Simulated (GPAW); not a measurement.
Entries from a set of simulations; values are calculated unless marked as measured.

## honeycomb AsN monolayer in an electric field

The cell holds 2 atoms: 1 N and 1 As. Its edges and angles: a = 2.933 Å, b = 2.933 Å, c = 14.973 Å, α = 90.0°, β = 90.0°, γ = 120.0°. Vacuum lies along c.

```yaml
method: GPAW, PAW setups; slab in vacuum (and 2 further levels or steps)
program: GPAW 26.7.0
settings_of_one_run: mode pw, cutoff 500 eV, PBE, k mesh (12, 12), fermi-dirac smearing, smearing width 0.05 eV, nbands 160, dipole on, probe 4.8 Å, vac 7 Å
cost: 10 runs, 3.7 min in all on 1 thread of Arm Neoverse V1, shared host (the runs of this entry)
notes: The levels nearest the Fermi level on the mesh lie 2.07 eV apart, so the slab is gapped there: the smearing puts the Fermi level inside the gap, and from either face the ionisation energy is the work function plus 1.1 eV. Both are Kohn-Sham levels on the mesh, and semilocal gaps are too small, so the affinity tends to come out too large and the ionisation energy too small. The relaxation of atoms and cell ran in a fully periodic cell without the dipole layer, so the atoms of this polar layer felt a small spurious field. The layer’s cell and atoms come from the relaxation; spin-orbit coupling and temperature are left out.
work_function_upper_and_lower_face_fermi_level_placed_in_the_gap_by_the_smearing: 4.724 and 6.575 eV
ionisation_energy_from_the_upper_face_highest_filled_level_on_the_mesh: 5.80 eV
electron_affinity_from_the_upper_face_lowest_empty_kohn_sham_level_on_the_mesh: 3.72 eV
dipole_along_the_normal: 0.0760 e Å
induced_dipole_per_field: 0.129 e Å per V/Å
out_of_plane_polarisability_per_area_alpha_eps_0_a: 3.14 Å
```

The field induces 0.129 e Å per V/Å, a polarisable thickness α/(ε0 A) of 3.14 Å beside 0.973 Å between the outermost nuclei. A perfect conductor would give the distance between its two image planes; a dielectric of thickness t gives t(1 - 1/ε). The two faces differ by 1.9 eV, the step that the slab's dipole makes (e p/(ε0 A) gives 1.8 eV), so the dipole layer is needed.

[Logs are printed without paths, hosts, clocks, repeated set-up lines and the standing remarks that a program may print on its own settings, such as how far it seeks lower states.]

[Hosts, paths, dates, database ids (printed as entryN), source tags and the programs' standing remarks are cut or masked in the printed files.]
